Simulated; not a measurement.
# BiBr3 (model cell, started as ReO3 type): from the cell to its phonons, part 2 of 2

Aim: the vibrations of BiBr3 (model cell, started as ReO3 type), their spectra, and whether the structure is stable.

DFT PBEsol, scalar-relativistic, plane waves, PAW.

So far: Set-up; Relaxation, k-mesh 4×4×4. The relaxed cell has a = 5.662 Å (conventional setting).

The structure was built from a prototype and need not be the compound's stable phase.

In doubt: the program warns that the response may not be converged on this k-mesh (step 5), which bears on the force constants and all frequencies.

**3. Relaxation, k-mesh 6×6×6**

The relaxation is repeated from its end, on the mesh and smearing that suit the cell and gap now reached.

input.yaml

```yaml
crystal:
  lattice:
    - [5.6623213734, 0.0, 0.0]
    - [0.0, 5.6623213734, 0.0]
    - [0.0, 0.0, 5.6623213734]
  atoms:
    - { symbol: Bi, position: [0.0, 0.0, 0.0] }
    - { symbol: Br, position: [0.5, 0.0, 0.0] }
    - { symbol: Br, position: [0.0, 0.5, 0.0] }
    - { symbol: Br, position: [0.0, 0.0, 0.5] }
kpoints:
  mp_grid: { grid: [6, 6, 6] }
hamiltonian:
  xc: pbesol
scf:
  occupations: { method: gaussian, width: 0.02 }
output:
  forces: true
  stress: true
  eigenvalues: true
  write_density: true
  write_potential: true
  elf: true
  volumetric_format: npy
relax:
  adjacent_minimum: "off"
  f_tol: 0.005
  max_steps: 80
  cell: { stress_tol: 0.05 }
```

Command:

```bash
$ dft run input.yaml --threads 4 --pin off --max-ram 7168MiB --backend cpu --events-out ev --progress --plain --runs-dir out
```

Numbers of over 12 decimals in the logs are rounded to 6 here.

The log of the run:

```text
[...]
Crystal: 4 atoms, lattice volume = 181.545 Å³
Basis set: ecut = 420 eV, 3575 PW (Γ), exchange–correlation on 80×80×80 points (8 copies of the dense FFT grid, shifted against one another)
Bands: 22, of which v1, the nominal top of the filled ones, is band 18 counted from 1 (17 counted from 0)
Symmetry: 48 space group operations
[...]
k-points: 20 of 216
[...]
k-point 19: bands = [... 14 lower, 0.3146, 0.3146, 0.3146, 0.9973, 1.5896, 1.5896, 1.5896, 7.2444]
--- Relaxed structure (2 steps of the walk, 2 accepted, 1 SCFs on fresh bases) ---
[...]
cell:  # Å, volume = 180.3483 Å³
    - [5.649855, 0, 0]
    - [0, 5.649855, 0.0]
    - [0, 0.0, 5.649855]
  atoms:
    - { symbol: Bi, position: [0, 0, 0] }
    - { symbol: Br, position: [0.5, 0, 0] }
    - { symbol: Br, position: [0, 0.5, 0] }
    - { symbol: Br, position: [0, 0, 0.5] }
[key lines of the parts left out:]
SCF converged after 5 iterations
Free energy (F): -20453.768201 eV
Fermi energy:    1.293055 eV
P = ⅓ Tr σ = 0.0166 GPa (0.166 kbar)
```

Wall time 17 s (4 threads of Arm Neoverse N1, shared host); peak memory 0.5 GiB.

Relaxation path:

```csv
step,energy less that of the first step (eV),largest force component (eV/Å),pressure (GPa),volume (Å³)
1,0.0000,0.0000,-0.17,181.54
2,-0.0007,0.0000,0.02,180.35
3*,-0.0006,0.0000,0.02,180.35
```

Relaxation steps marked * repeat the geometry before them on a plane-wave basis chosen anew for their cell, so energy and pressure can jump there.

Forces are held to the 48 operations that the run works with; a distortion that breaks them can't arise in this run.

```csv
"conventional cell, symmetrised",before,after,change
a (Å),5.662,5.650,-0.2 %
b (Å),5.662,5.650,-0.2 %
c (Å),5.662,5.650,-0.2 %
volume (Å³/atom),45.39,45.09,-0.7 %
```

Final coordinates:

```xyz
4
Lattice="5.6499 0.0000 0.0000 0.0000 5.6499 0.0000 0.0000 0.0000 5.6499" Properties=species:S:1:pos:R:3 pbc="T T T"
Bi    0.0000    0.0000    0.0000
Br    2.8249    0.0000    0.0000
Br    0.0000    2.8249    0.0000
Br    0.0000    0.0000    2.8249
```

This step gave:

```yaml
pressure: 0.01660 GPa
gap_on_the_k_mesh: 0.5923 eV
volume_per_atom: 45.09 Å³
direct_gap_on_mesh: 0.5923 eV
```

In this step the volume went from 45.39 to 45.09 Å³/atom.

**4. Relaxing to small forces for the phonons**

Phonons need a cell at rest on their own settings, so the relaxation is repeated with tight tolerances on forces and stress, using the mesh and the filling of the phonon run that follows.

input.yaml

```yaml
crystal:
  lattice:
    - [5.6498553819, 0.0, 0.0]
    - [0.0, 5.6498553819, 0.0]
    - [0.0, 0.0, 5.6498553819]
  atoms:
    - { symbol: Bi, position: [0.0, 0.0, 0.0] }
    - { symbol: Br, position: [0.5, 0.0, 0.0] }
    - { symbol: Br, position: [0.0, 0.5, 0.0] }
    - { symbol: Br, position: [0.0, 0.0, 0.5] }
kpoints:
  mp_grid: { grid: [6, 6, 6] }
hamiltonian:
  xc: pbesol
scf:
  occupations: { method: fixed }
output:
  forces: true
  stress: true
  eigenvalues: true
relax:
  adjacent_minimum: "off"
  f_tol: 0.001
  max_steps: 60
  cell: { stress_tol: 0.01 }
```

The log of the run:

```text
[...]
Crystal: 4 atoms, lattice volume = 180.348 Å³
Basis set: ecut = 420 eV, 3575 PW (Γ), exchange–correlation on 80×80×80 points (8 copies of the dense FFT grid, shifted against one another)
Bands: 22, of which v1, the nominal top of the filled ones, is band 18 counted from 1 (17 counted from 0)
Symmetry: 48 space group operations
[...]
k-points: 20 of 216
[...]
--- Relaxed structure (2 steps of the walk, 2 accepted, 1 SCFs on fresh bases) ---
[...]
cell:  # Å, volume = 180.4620 Å³
    - [5.651043, 0, 0.0]
    - [0, 5.651043, 0.0]
    - [0.0, 0.0, 5.651043]
  atoms:
    - { symbol: Bi, position: [0, 0, 0] }
    - { symbol: Br, position: [0.500000, 0, 0] }
    - { symbol: Br, position: [0, 0.500000, 0] }
    - { symbol: Br, position: [0, 0, 0.500000] }
[key lines of the parts left out:]
SCF converged after 6 iterations
Free energy (F): -20453.768226 eV
Fermi energy:    0.988954 eV
P = ⅓ Tr σ = -0.0019 GPa (-0.019 kbar)
```

The job ended after 16 s (4 threads; peak memory 0.48 GiB; 36 s of CPU time).

Little changed from the start: no atom moved by 0.005 Å and no cell edge by 0.1 %.

This step gave:

```yaml
pressure: -0.001852 GPa
gap_on_the_k_mesh: 0.5943 eV
volume_per_atom: 45.12 Å³
direct_gap_on_mesh: 0.5943 eV
```

The forces vanish by symmetry and the pressure is -0.002 GPa, within the tolerances set. The cell now holds 45.12 Å³/atom.

**5. Phonons on a q mesh**

The mesh has a single point along some directions, so zone-edge points there are not solved. Linear response on a 1×1×1 q mesh gives force constants as far as a supercell of that size would.

input.yaml

```yaml
crystal:
  lattice:
    - [5.6510425019, 0.0, 0.0]
    - [0.0, 5.6510425019, 0.0]
    - [0.0, 0.0, 5.6510425019]
  atoms:
    - { symbol: Bi, position: [0.0, 0.0, 0.0] }
    - { symbol: Br, position: [0.5, 0.0, 0.0] }
    - { symbol: Br, position: [0.0, 0.5, 0.0] }
    - { symbol: Br, position: [0.0, 0.0, 0.5] }
kpoints:
  mp_grid: { grid: [6, 6, 6] }
hamiltonian:
  xc: pbesol
scf:
  occupations: { method: fixed }
output:
  eigenvalues: true
phonons:
  method: dfpt
  dielectric: true
  rigid_motions: translations
  raman: true
  qmesh: [1, 1, 1]
  temperatures: { t_max: 1000, t_step: 50 }
  qpath:
    path:
      - [[0.0, 0.0, 0.0], [0.0, 0.5, 0.0], [0.5, 0.5, 0.0], [0.0, 0.0, 0.0], [0.5, 0.5, 0.5], [0.0, 0.5, 0.0]]
      - [[0.5, 0.5, 0.5], [0.5, 0.5, 0.0]]
    npoints: 10
```

The log of the run:

```text
[...]
Crystal: 4 atoms, lattice volume = 180.462 Å³
Basis set: ecut = 420 eV, 3575 PW (Γ), exchange–correlation on 80×80×80 points (8 copies of the dense FFT grid, shifted against one another)
Bands: 22, of which v1, the nominal top of the filled ones, is band 18 counted from 1 (17 counted from 0)
Symmetry: 48 space group operations
k-points: 80 of 216 (irreducible under 2 space group operations, time reversal used)
[...]
SCF iter   1: F=—  HF=-20453.763866 eV  |F-HF|=—  |Δ(HF+E_count)|=         —  Δρ=1.80e-3  dr2=7.94e-3  ethr=1.77e-3  ⟨swp⟩=5.1  Hψ=7764  notcnv=0  defer=133
[...]
SCF iter   8: F=-20453.768226 eV  HF=-20453.768226 eV  |F-HF|=0.00e0  |Δ(HF+E_count)|=   1.85e-9  Δρ=2.02e-7  dr2=8.86e-11  ethr=1.00e-12  ⟨swp⟩=11.9  Hψ=15001  notcnv=0
SCF 1 converged in 8 iterations: F = -20453.768226 eV  dr2 = 8.86e-11
[...]
DFPT response loops at Γ: preconditioner auto → none (the input reference at scf.mixing.eps_inf says where Resta's filter doesn't serve); β = 0.50; Broyden in place of MSR1
── the response to a field inside a basis, on 8×8×8 k-points: an SCF that follows is theirs, and a resumed run solves both again ──
Bands: 19, of which v1, the nominal top of the filled ones, is band 18 counted from 1 (17 counted from 0)
k-points: 20
[...]
Eigensolver: Dense (20 Hₖ)
SCF iter   1: F=—  HF=-20453.776725 eV  |F-HF|=—  |Δ(HF+E_count)|=         —  Δρ=2.91e-4  dr2=1.34e-4  ethr=1.00e-1
[...]
SCF iter   6: F=-20453.776687 eV  HF=-20453.776687 eV  |F-HF|=5.09e-11  |Δ(HF+E_count)|=  2.36e-10  Δρ=1.39e-7  dr2=9.22e-11  ethr=2.56e-12
SCF 1 converged in 6 iterations: F = -20453.776687 eV  dr2 = 9.22e-11
[...]
WARN: field response: ε∞ stands inside a basis, on 8×8×8 points; the force constants stand on the 6×6×6 k-mesh, whose period is 8.03 times the interband length at k = (-0.5000, -0.5000, -0.5000), direct gap 0.594 eV, under 14: take them and everything formed from them as unconverged, and compare with a denser kpoints.mp_grid
SCF converged after 8 iterations
Free energy (F): -20453.768226 eV
[...]
Internal energy: -20453.768226 eV  (E = F + TS)
E sigma→0 (E₀):  -20453.768226 eV
Fermi energy:    0.988953 eV
[...]
--- Band table (eV; the first three rows and the last of 80) ---
  k-point 0: bands = [... 14 lower, -0.2852, -0.2682, -0.2682, -0.2682, 6.0402, 6.7556, 6.7556, 6.7556]
  k-point 1: bands = [... 14 lower, -0.3204, -0.2913, -0.2744, -0.2744, 5.6990, 6.2998, 6.5501, 6.5501]
  k-point 2: bands = [... 14 lower, -0.3782, -0.3367, -0.2714, -0.2714, 3.8239, 6.3407, 6.3407, 6.8858]
  k-point 79: bands = [... 14 lower, 0.3096, 0.3096, 0.3096, 0.9890, 1.5832, 1.5832, 1.5832, 7.2408]
--- Phonons (Γ-DFPT): 3 representative perturbations + reference, on 80 of 216 k-points (Σ response iterations 9) ---
  k mesh reduced under 2 symmetry operations, with k and −k counted as one. Each operation leaves every solved perturbation unchanged. A smaller set is not considered because the run solves the response to a homogeneous field
  ASR residual: 4.401e-4 → 0.000e0 eV/Å²; symmetrization residual: 2.053e-5 eV/Å²
  ASR residual per site (eV/Å²): 5.40e-5 4.40e-4 4.40e-4 4.40e-4
  Γ frequencies (cm⁻¹): -53.89 -53.89 -53.89 -14.08 -14.08 -14.08 0.00 0.00 0.00 49.46 49.46 49.46
  ε∞ (high-frequency dielectric tensor):
        8.325719    -0.000000     0.000000
       -0.000000     8.325719     0.000000
        0.000000     0.000000     8.325719
  softest optical mode at Γ: -53.89 cm⁻¹; the repairs (sum rule, projections) moved no ω² at Γ by more than (1.53 cm⁻¹)²
  Born effective charges Z* (e; rows j = field, columns β = displacement):
    site 0:
         7.78736    0.00000    0.00000
        -0.00000    7.78736    0.00000
         0.00000    0.00000    7.78736
    site 1:
        -7.05648   -0.00000    0.00000
         0.00000   -0.36544    0.00000
         0.00000    0.00000   -0.36544
    site 2:
        -0.36544   -0.00000   -0.00000
         0.00000   -7.05648    0.00000
         0.00000    0.00000   -0.36544
    site 3:
        -0.36544    0.00000    0.00000
        -0.00000   -0.36544    0.00000
         0.00000    0.00000   -7.05648
  Z* charge neutrality: 4.502e-4 e pre-enforcement
  solved inside a basis spanned on kpoints, on 8×8×8 k-points transformed towards the longest dipole: ε∞ is read to err by 4.0e-2, Z* by 8.0e-2 e (field_mesh: kpoints solves on kpoints); Z* is corrected for what the basis lacks
  Raman tensors (in the event stream and the table raman_tensors.tsv): an entry may err by 3.0e-2 Å², one of the second-order susceptibility by 4.1e-18 pm/V (basis, points and sum rule); their sum over the sites missed zero by 2.982e-19 Å² ahead of its enforcement
  optical modes at Γ without the LO–TO term, one row a degenerate level:
      ω (cm⁻¹)  modes    IR ((D/Å)²/amu)  static Raman (Å⁴/amu)  depolarisation
        -53.89      3            38.1628                 0.0000               —
        -14.08      3             0.0000                 0.0000               —
         49.46      3            25.2841                 0.0000               —
  optical modes at Γ + LO–TO along q̂ = [1.0000, 0.0000, 0.0000]:
      ω (cm⁻¹)  modes    IR ((D/Å)²/amu)  static Raman (Å⁴/amu)  depolarisation
        -53.89      2            25.4418                 0.0000               —
        -14.08      3             0.0000                 0.0000               —
          8.88      1             0.1692                 0.0000               —
         49.46      2            16.8561                 0.0000               —
        171.71      1            20.9798                 0.0000               —
  optical modes at Γ + LO–TO along q̂ = [0.0000, 1.0000, 0.0000]:
      ω (cm⁻¹)  modes    IR ((D/Å)²/amu)  static Raman (Å⁴/amu)  depolarisation
        -53.89      2            25.4418                 0.0000               —
        -14.08      3             0.0000                 0.0000               —
          8.88      1             0.1692                 0.0000               —
         49.46      2            16.8561                 0.0000               —
        171.71      1            20.9798                 0.0000               —
  optical modes at Γ + LO–TO along q̂ = [0.0000, 0.0000, 1.0000]:
      ω (cm⁻¹)  modes    IR ((D/Å)²/amu)  static Raman (Å⁴/amu)  depolarisation
        -53.89      2            25.4418                 0.0000               —
        -14.08      3             0.0000                 0.0000               —
          8.88      1             0.1692                 0.0000               —
         49.46      2            16.8561                 0.0000               —
        171.71      1            20.9798                 0.0000               —
--- Phonons (arbitrary-q DFPT): 1 irreducible q on the 1×1×1 mesh ---
  q = [0.0000, 0.0000, 0.0000] (star 1, of the zone-centre solve; hermiticity 3.41e-5, symmetrization 4.85e-6): -53.89 -53.89 -53.89 -14.08 -14.08 -14.08 0.00 0.00 0.00 49.46 49.46 49.46
  sum rule: each row above includes the acoustic sum rule's correction from the zone centre's row sums; it moved no ω² by more than (1.22 cm⁻¹)²
  mesh force constants: q→R imaginary residual 0.00e0; ASR residual 4.401e-4 → 0.000e0 eV/Å²; symmetrization residual 4.441e-16 eV/Å²
  interpolated dispersion: 63 rows × 12 modes
  density of states and harmonic sums: on the 11×11×11 q-mesh, interpolated from the force constants of a 1×1×1 supercell (with the dipole–dipole term)
  largest difference from the sums on the solved wave vectors: F 4.30e-1 eV, S 5.61e-4 and C_V 1.31e-4 eV/K
  zero-point energy: 0.019642 eV/cell   skipped modes (ω ≤ 0): 417, of them read as no rigid motion or as one in doubt: 414 (7.477e0 modes/cell left out, lowest -123.28 cm⁻¹)   left out of the sums: 6.23e-1 of the cell's modes: C_V's classical limit lies that fraction below 3 k_B per atom; for a crystal, a wire or a layer, F and S can be off by more, and a phonons.interpolated_qmesh denser along its periods is the remedy for the sampling
```

Wall time 7.8 min (4 threads); peak memory 1.6 GiB; 22 min of CPU time.

Reading the cycles: dr2 is the Hartree energy of the density residual (eV), the measure of convergence; HF is the Harris–Foulkes estimate of the energy, which meets the free energy F at convergence.

Numbers from this step:

| Quantity | Value |
| --- | --- |
| sum-rule residual before enforcement | 4.40e-4 eV/Å² |
| miss of the charge sum rule | 4.50e-4 e |
| estimated error of the dielectric tensor | 0.04045 |
| estimated error of the Born charges | 0.07954 e |
| point group | m-3m |
| highest optical mode at the zone centre (no LO-TO term) | 49.46 cm⁻¹ |
| lowest optical zone-centre mode | -53.89 cm⁻¹ |
| mean high-frequency dielectric constant | 8.326 |
| largest Born charge (third of the trace) | 7.787 e |
| top of the zone-centre spectrum with the field | 171.7 cm⁻¹ |
| lowest mode on the q mesh (acoustic modes at Γ apart) | -53.89 cm⁻¹ |
| highest frequency at a solved wavevector (no LO-TO term at Γ) | 49.46 cm⁻¹ |

Optical modes at the zone centre, without and with the macroscopic field of the longitudinal modes; each column is sorted by frequency, so a row need not hold one and the same mode. Modes with and without the field, by row:

```csv
rank among optical modes,no field (cm⁻¹),"q along (1, 0, 0) (cm⁻¹)"
1,-53.9,-53.9
2,-53.9,-53.9
3,-53.9,-14.1
4,-14.1,-14.1
5,-14.1,-14.1
6,-14.1,8.9
7,49.5,49.5
8,49.5,49.5
9,49.5,171.7
```

Born charge (rows field, columns displacement) (e), principal values of the symmetric part by kind of site:

```csv
atom,atoms with these values,low,middle,high,mean
Bi1,1,7.79,7.79,7.79,7.79
Br2,3,-7.06,-0.37,-0.37,-2.60
```

In full for Br2:

```
-7.06  0.00  0.00
 0.00 -0.37  0.00
 0.00  0.00 -0.37
```

High-frequency dielectric tensor:

```
8.33 0.00 0.00
0.00 8.33 0.00
0.00 0.00 8.33
```

Transverse modes; imaginary modes are left out. Infrared lines, with heights relative to the strongest:

```csv
position (cm⁻¹),label,relative intensity
50,T1u,100
```

Frequencies (cm⁻¹) solved at each irreducible wavevector; negative means imaginary. Frequencies by wavevector, by row:

```csv
q in reciprocal lattice units,star,mode 1,mode 2,mode 3,mode 4,mode 10,mode 11,mode 12
0 0 0,1,-53.9,-53.9,-53.9,-14.1,49.5,49.5,49.5
```

Symmetry leaves 1 wavevectors to solve. The lowest mode among them, the acoustic zeros apart, lies at Γ and is imaginary, 53.9i cm⁻¹, so the energy falls along it.

The log warns of the k mesh: “the force constants stand on the 6×6×6 k-mesh, whose period is 8.03 times the interband length at k = (-0.5000, -0.5000, -0.5000), direct gap 0.594 eV, under 14: take them and everything formed from them as unconverged”.

**6. Another isotope**

An isotope changes the mass and not the force constants, so no new electronic calculation is needed; the shifts show which modes move this element.

The same force constants with the mass of Br changed from 79.904 to 80.916 u (phonopy, no LO-TO term). Both lists are sorted by frequency; levels can cross, so a row need not hold one and the same mode. Modes under 3 cm⁻¹ are left out. Isotope shifts, by row:

```csv
q,rank,natural mass (cm⁻¹),changed mass (cm⁻¹)
0 0 0,1,-53.89,-53.73
0 0 0,2,-53.89,-53.73
0 0 0,3,-53.89,-53.73
0 0 0,4,-14.08,-14
0 0 0,5,-14.08,-14
0 0 0,6,-14.08,-14
0 0 0,10,49.46,49.15
0 0 0,11,49.46,49.15
0 0 0,12,49.46,49.15
```

A mode of this element alone would shift by -0.63 %. The highest zone-centre frequency without the field goes from 49.5 to 49.1 cm⁻¹ (-0.6 %).

**7. What came out**

```yaml
space_group_after_relaxation_within_0p01_a: Pm-3m
volume_per_atom: 45.1 Å³
gap_on_the_k_mesh: 0.594 eV
highest_optical_mode_at_the_zone_centre_no_lo_to_term: 49.5 cm⁻¹
top_of_the_zone_centre_spectrum_with_the_field: 172 cm⁻¹
lowest_optical_zone_centre_mode: -53.9 cm⁻¹
mean_high_frequency_dielectric_constant: 8.33
largest_born_charge_third_of_the_trace: 7.79 e
lowest_mode_on_the_q_mesh_acoustic_modes_at_gamma_apart: -53.9 cm⁻¹
imaginary_modes_on_the_1x1x1_q_mesh: yes
```

**Reading.** Modes are clearly imaginary (beyond 10i cm⁻¹) at 1 of the 1 irreducible wavevectors, most at Γ (53.9i cm⁻¹), so this structure is not a minimum of the energy. Without the field, the optical modes at Γ span -54 to 49 cm⁻¹ (negative means imaginary). With the macroscopic field of the longitudinal modes the top of the zone-centre spectrum lies at 172 cm⁻¹, against 49 cm⁻¹ without it. Among the real modes, the strongest infrared line is at 50 cm⁻¹. With the field response the log warns that the k mesh is coarse for the force constants too, so the frequencies may not be converged. The q mesh is too sparse to interpolate, so only the solved wavevectors are given. Spin-orbit coupling is left out, which can matter for the heavy elements here. The starting cell was built on a prototype and not taken from a measurement, so the phase need not exist. These are harmonic frequencies at zero temperature: anharmonic shifts, linewidths and thermal expansion are left out.

[Logs are printed without paths, hosts, clocks, repeated set-up lines and the standing remarks that a program may print on its own settings, such as how far it seeks lower states.]

[Hosts, paths, dates, database ids (printed as entryN), source tags and the programs' standing remarks are cut or masked in the printed files.]
